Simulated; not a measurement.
## hBN bilayer (AA') in a perpendicular field

Aim: how the hBN bilayer (AA') screens a field along its normal, and what the field does to its bands. A positive field points along +c.

Program: an electronic-structure code. Level of theory: plane-wave DFT, PBE-D3(BJ), built-in PAW. Results are calculated unless marked as measured.

## (1) Set-up

The cell holds 4 atoms: 2 N and 2 B. Its edges and angles: a = 2.512 Å, b = 2.512 Å, c = 37.400 Å, α = 90.0°, β = 90.0°, γ = 120.0°. Regions: layer 1: hBN, 2 atoms (1 N and 1 B); layer 2: hBN, 2 atoms (1 N and 1 B). Vacuum lies along c.

## (2) Relaxing the slab

The starting cell is a guess, so the in-plane lattice and the atoms are relaxed first, with the slab cut off from its images along the normal.

input.yaml

```yaml
crystal:
  lattice:
    - [2.512, 0.0, 0.0]
    - [-1.256, 2.1754558143, 0.0]
    - [0.0, 0.0, 37.3999999994]
  atoms:
    - { symbol: "N", position: [0.6666666667, 0.3333333333, 0.4572192513] }
    - { symbol: B, position: [0.3333333333, 0.6666666667, 0.4572192513] }
    - { symbol: "N", position: [0.3333333333, 0.6666666667, 0.5427807487] }
    - { symbol: B, position: [0.6666666667, 0.3333333333, 0.5427807487] }
  periodic: [true, true, false]
kpoints:
  mp_grid: { grid: [18, 18, 1] }
hamiltonian:
  xc: pbe
  dispersion: d3bj
scf:
  occupations: { method: fermi_dirac, width: 0.05 }
  convergence: { dr2_threshold: 1.0e-09 }
relax:
  f_tol: 0.004
  max_steps: 90
  cell: {}
output:
  write_potential: true
  write_density: true
  volumetric_format: npy
```

Command:

```bash
dft run input.yaml --threads 2 --pin off --max-ram 4096MiB --backend cpu --events-out ev --progress --plain --runs-dir out
```

Planned after this: atoms held, field 0, start network; atoms held, field 0.05 V/Å; atoms held, field -0.05 V/Å; atoms held, field 0.1 V/Å; atoms held, field -0.1 V/Å; single point, field 0.2 V/Å; atoms held, field -0.2 V/Å; atoms held, field 0.3 V/Å; atoms held, field -0.3 V/Å; atoms held, field 0.4 V/Å; single point, field -0.4 V/Å; response, atoms held. Settings of the main run: cutoff 420 eV, 24×24×1 k-mesh, smearing width 0.02585 eV, 2 layers, stack hBN bilayer (AA'), PAW set soft 2.

What does the calculation give for the gap without field; and equivalent conductor thickness, atoms held?

The induced dipole equals that of a perfect conductor 4.16 Å thick, while the outer atoms lie 3.35 Å apart; an out-of-plane ε follows only once a thickness t is chosen, by 1 − 1/ε = 4.16 Å / t. The gap goes from 4.48 eV to 3.72 eV at -0.4 V/Å. In a field the lowest empty level of a wide-gap layer can be a state in the vacuum, whose place depends on the cell. With the field reversed the gap is 3.72 eV at 0.4 V/Å.

```
gap without field                          : 4.48 eV
ionisation energy, upper face              : 5.84 eV
electron affinity, upper face              : 1.36 eV
equivalent conductor thickness, atoms held : 4.16 Å
```

Semilocal functionals give gaps that are too small, and excitons are not included.

Measured cost of this study's runs, whether or not they are used above (PBE-D3(BJ), BN, 4 atoms, cutoff 420 eV), all on 2 threads of Arm Neoverse N1, shared host:

| run | k-mesh | runs | wall time |
| --- | --- | --- | --- |
| cell relaxation | 18×18×1 | 1 | 35 s |
| SCF, bands and DOS | 24×24×1 | 1 | 16 s |
| SCF and bands | 24×24×1 | 10 | 17 to 18 s each |

[Logs are printed without paths, hosts, clocks, repeated set-up lines and the standing remarks that a program may print on its own settings, such as how far it seeks lower states.]

[Hosts, paths, dates, database ids (printed as entryN), source tags and the programs' standing remarks are cut or masked in the printed files.]

[Maps of the electrostatic potential energy from the program leave out the sawtooth potential of an applied field or a dipole correction, so their vacuum need not be flat; planar profiles and work functions include it.]
